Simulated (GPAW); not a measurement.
# GeS (puckered monolayer (GeS type)): sheet polarisability

What do local fields do to the response of GeS (puckered monolayer (GeS type))?

Calculated with GPAW 26.7.0; LDA and many-body steps on it, plane waves.

This is a report of a sequence of runs, with most program output left out.

**1. The starting structure**

The cell holds 4 atoms: 2 Ge and 2 S. Its edges and angles: a = 3.931 Å, b = 3.720 Å, c = 13.200 Å, α = 90.0°, β = 90.0°, γ = 90.0°. Vacuum lies along c.

Structure file:

```xyz
4
Lattice="3.9311 0.0000 0.0000 0.0000 3.7195 0.0000 0.0000 0.0000 13.2000" Properties=species:S:1:pos:R:3
Ge    0.3449    0.0000    7.8002
S     2.0135    1.8598    7.7490
Ge    2.3105    1.8598    5.3998
S     0.0480    0.0000    5.4510
```

The structure was relaxed with LDA. The runs that relaxed it are not among those shown.

**2. Empty states on the mesh, 10×10×1 mesh, 256 bands**

This step: GPAW 26.7.0; DFT, LDA, plane waves, PAW.

The sums over transitions need many empty states on a uniform mesh; this step solves for them.

The input, run.py:

```python
import json
import numpy as np
from gpaw.mpi import world
from gpaw import GPAW

calc = GPAW('gs.gpw').fixed_density(kpts={'size': (10, 10, 1), 'gamma': True},
    nbands=298,
    convergence={'bands': 256},
    txt='nscf.txt')
calc.write('full.gpw', mode='all')
res = {}
kpts = calc.get_ibz_k_points()
res['kpts'] = kpts
res['eigenvalues'] = [calc.get_eigenvalues(kpt=k) for k in range(len(kpts))]
res['n_electrons'] = calc.get_number_of_electrons()

if world.rank == 0:
    with open('result.json', 'w') as f:
        json.dump(res, f, default=lambda x: x.tolist())
```

Launch:

```bash
$ mpirun -n 4 gpaw python run.py
```

Elapsed: 7.4 min, on 4 MPI ranks of Arm Neoverse V1, shared host; peak memory 1.7 GiB; 30 min of CPU time.

This step gave:

| Quantity | Value |
| --- | --- |
| gap | 1.151 eV |
| k of the valence top | 0.4, 0, 0 |
| k of the conduction bottom | 0, 0.4, 0 |
| least direct gap | 1.301 eV |
| k points computed | 36 |
| lowest point of the top converged band, above the valence top | 63.6094 eV |

On this mesh the gap is 1.151 eV.

**3. RPA response**

The response function is computed on a frequency grid, with local fields up to the given cutoff.

This step: linear response, RPA, on LDA, plane waves, PAW.

The input, run.py:

```python
import json
import numpy as np
from gpaw.mpi import world
from gpaw.response.df import DielectricFunction

df = DielectricFunction('full.gpw',
    ecut=50,
    nbands=256,
    eta=0.2,
    frequencies={'type': 'nonlinear', 'domega0': 0.05, 'omega2': 10.0},
    intraband=False,
    truncation='2D',
    txt='df.txt')
res = {'optical': {}, 'eels': []}
for d in 'x':
    y0, y = df.get_polarizability(direction=d, xc='RPA', filename=None)
    res['optical'][d] = [y0.real, y0.imag, y.real, y.imag]
res['w'] = df.get_frequencies()
for q_c in [[0.1, 0, 0], [0.2, 0, 0], [0.5, 0, 0], [0.8, 0, 0], [1.2, 0, 0]]:
    res['eels'].append(df.get_eels_spectrum(q_c=q_c, xc='RPA', filename=None))

if world.rank == 0:
    with open('result.json', 'w') as f:
        json.dump(res, f, default=lambda x: x.tolist())
```

Launch:

```bash
$ mpirun -n 4 gpaw python run.py
```

Elapsed: 100 s, on 4 MPI ranks; peak memory 2.7 GiB.

This step gave:

```yaml
static_polarisability_of_the_sheet_a: 8.328
the_same_without_local_fields: 9.086
```

The static value is 8.33.

The Im polarisability of the sheet has structure finer than the step of the table below, so its rows give means over 1 eV, whole bins alone (the curve runs from 0 to 39.8 eV). Peaks (eV: height): xx, no local fields 2.4: 18.8; xx, local fields 2.4: 16.9.

RPA, broadening 0.2 eV. The Im polarisability of the sheet by photon energy; means over each step:

```
photon energy (eV)  xx, no local fields (Å)  xx, local fields (Å)
                 1                     2.17                  2.02
                 2                     9.49                  8.27
                 3                     11.4                  11.0
                 4                     5.76                  5.32
                 5                     3.59                  3.23
                 6                     2.39                  2.08
                 7                     2.04                  1.72
                 8                     1.77                  1.41
                 9                     1.46                  1.23
                10                    0.977                 0.867
                11                    0.715                 0.662
                12                    0.534                 0.545
                13                    0.412                 0.475
                14                    0.297                 0.378
                15                    0.247                 0.294
                16                    0.198                 0.230
                17                    0.152                 0.184
                18                    0.138                 0.161
                19                    0.111                 0.167
                20                   0.0844                 0.135
                21                   0.0630                 0.136
                22                   0.0448                 0.100
                23                   0.0379                0.0820
                24                   0.0328                0.0717
                25                   0.0284                0.0628
                26                   0.0252                0.0512
                27                   0.0242                0.0467
                28                   0.0228                0.0451
                29                   0.0198                0.0438
                30                   0.0167                0.0380
                31                   0.0145                0.0338
                32                   0.0132                0.0281
                33                   0.0128                0.0238
                34                   0.0110                0.0196
                35                  0.00882                0.0146
                36                  0.00719                0.0117
                37                  0.00633               0.00954
                38                  0.00619               0.00808
                39                  0.00636               0.00779
```

**4. RPA response, local-field cutoff (10×10×1 mesh, 256 bands, screening to 100 eV, broadening 0.2 eV)**

run.py: that of step 3 with these lines changed.

```diff
@@ -6,3 +6,3 @@
 df = DielectricFunction('full.gpw',
-    ecut=50,
+    ecut=100,
     nbands=256,
@@ -18,3 +18,3 @@
 res['w'] = df.get_frequencies()
-for q_c in [[0.1, 0, 0], [0.2, 0, 0], [0.5, 0, 0], [0.8, 0, 0], [1.2, 0, 0]]:
+for q_c in [[0.5, 0, 0]]:
     res['eels'].append(df.get_eels_spectrum(q_c=q_c, xc='RPA', filename=None))
```

Launch:

```bash
$ mpirun -n 4 gpaw python run.py
```

Elapsed: 79 s, on 4 MPI ranks; peak memory 14 GiB; 5.3 min of CPU time.

Numbers from this step:

```yaml
static_polarisability_of_the_sheet_a: 8.105
the_same_without_local_fields: 9.086
```

The static value is 8.11.

**5. RPA response, fewer bands (10×10×1 mesh, 12 bands, screening to 50 eV, broadening 0.2 eV)**

run.py: that of step 4 with these lines changed.

```diff
@@ -6,4 +6,4 @@
 df = DielectricFunction('full.gpw',
-    ecut=100,
-    nbands=256,
+    ecut=50,
+    nbands=12,
     eta=0.2,
@@ -18,3 +18,3 @@
 res['w'] = df.get_frequencies()
-for q_c in [[0.5, 0, 0]]:
+for q_c in []:
     res['eels'].append(df.get_eels_spectrum(q_c=q_c, xc='RPA', filename=None))
```

Launch:

```bash
$ mpirun -n 4 gpaw python run.py
```

The job ended after 4.9 s (4 MPI ranks; peak memory 1.4 GiB; 19 s of CPU time).

This step gave:

```yaml
static_polarisability_of_the_sheet_a: 6.971
the_same_without_local_fields: 7.409
```

**6. RPA response, scissors (10×10×1 mesh, 256 bands, screening to 50 eV, broadening 0.2 eV)**

run.py: that of step 5 with these lines changed.

```diff
@@ -7,3 +7,3 @@
     ecut=50,
-    nbands=12,
+    nbands=256,
     eta=0.2,
@@ -12,2 +12,3 @@
     truncation='2D',
+    eshift=0.5,
     txt='df.txt')
```

Launch:

```bash
$ mpirun -n 4 gpaw python run.py
```

Wall time 24 s (4 MPI ranks); peak memory 2.4 GiB; 97 s of CPU time.

This step gave:

| Item | Value |
| --- | --- |
| static polarisability of the sheet (Å) | 7.039 |
| the same without local fields | 7.649 |

The static value is 7.04.

**7. RPA response, q off the mesh (10×10×1 mesh, 256 bands, screening to 30 eV, broadening 0.2 eV)**

run.py: that of step 6 with these lines changed.

```diff
@@ -6,3 +6,3 @@
 df = DielectricFunction('full.gpw',
-    ecut=50,
+    ecut=30,
     nbands=256,
@@ -12,3 +12,2 @@
     truncation='2D',
-    eshift=0.5,
     txt='df.txt')
@@ -19,3 +18,3 @@
 res['w'] = df.get_frequencies()
-for q_c in []:
+for q_c in [[0.137, 0, 0]]:
     res['eels'].append(df.get_eels_spectrum(q_c=q_c, xc='RPA', filename=None))
```

Launch:

```bash
$ mpirun -n 4 gpaw python run.py
```

The job ended after 33 s (4 MPI ranks; peak memory 1.8 GiB).

The run stopped with an error after 33 s.

The program's words: ValueError: Requested k-point is not on the grid. Please check that your q-points of interest are commensurate with the k-point grid.

The fault put into this input: q off the mesh.

**8. The runs together**

Times are wall times on 4 MPI ranks of Arm Neoverse V1, shared host, good to a factor of about two.

The polarisability of a sheet is α = (ε − 1) L / 4π, with L the height of the cell, and does not depend on L.

```
                                                                                               run  static polarisability (Å)  without local fields   time
                                                                                      RPA response                       8.33                  9.09  100 s
RPA response, local-field cutoff (10×10×1 mesh, 256 bands, screening to 100 eV, broadening 0.2 eV)                       8.11                  9.09   79 s
         RPA response, fewer bands (10×10×1 mesh, 12 bands, screening to 50 eV, broadening 0.2 eV)                       6.97                  7.41  4.9 s
           RPA response, scissors (10×10×1 mesh, 256 bands, screening to 50 eV, broadening 0.2 eV)                       7.04                  7.65   24 s
```

**9. Results**

```
RPA response                                                                                       : static polarisability (Å) 8.33
RPA response, local-field cutoff (10×10×1 mesh, 256 bands, screening to 100 eV, broadening 0.2 eV) : static polarisability (Å) 8.11
RPA response, fewer bands (10×10×1 mesh, 12 bands, screening to 50 eV, broadening 0.2 eV)          : static polarisability (Å) 6.97
RPA response, scissors (10×10×1 mesh, 256 bands, screening to 50 eV, broadening 0.2 eV)            : static polarisability (Å) 7.04
```

In words: In the optical limit the electronic static polarisability (Å) is 8.33, against 9.09 without local fields. RPA response, local-field cutoff (10×10×1 mesh, 256 bands, screening to 100 eV, broadening 0.2 eV): static polarisability (Å) = 8.11. RPA response, fewer bands (10×10×1 mesh, 12 bands, screening to 50 eV, broadening 0.2 eV): static polarisability (Å) = 6.97. RPA response, scissors (10×10×1 mesh, 256 bands, screening to 50 eV, broadening 0.2 eV): static polarisability (Å) = 7.04. ε(0) converges slowly with a Γ-centred mesh, and this one is not shown settled. Unless a shift is named, the levels are those of the density functional, and only a kernel with a long-range part can bind an exciton.

[Paths, hosts, dates, memory and timing lines, banners, echoed tables and standing remarks are left out of the program output.]

[Logs are printed without paths, hosts, clocks, repeated set-up lines and the standing remarks that a program may print on its own settings, such as how far it seeks lower states.]

[Runs of the session that timed out or met a known fault of the program may be left out.]

[Hosts, paths, dates, database ids (printed as entryN), source tags and the programs' standing remarks are cut or masked in the printed files.]
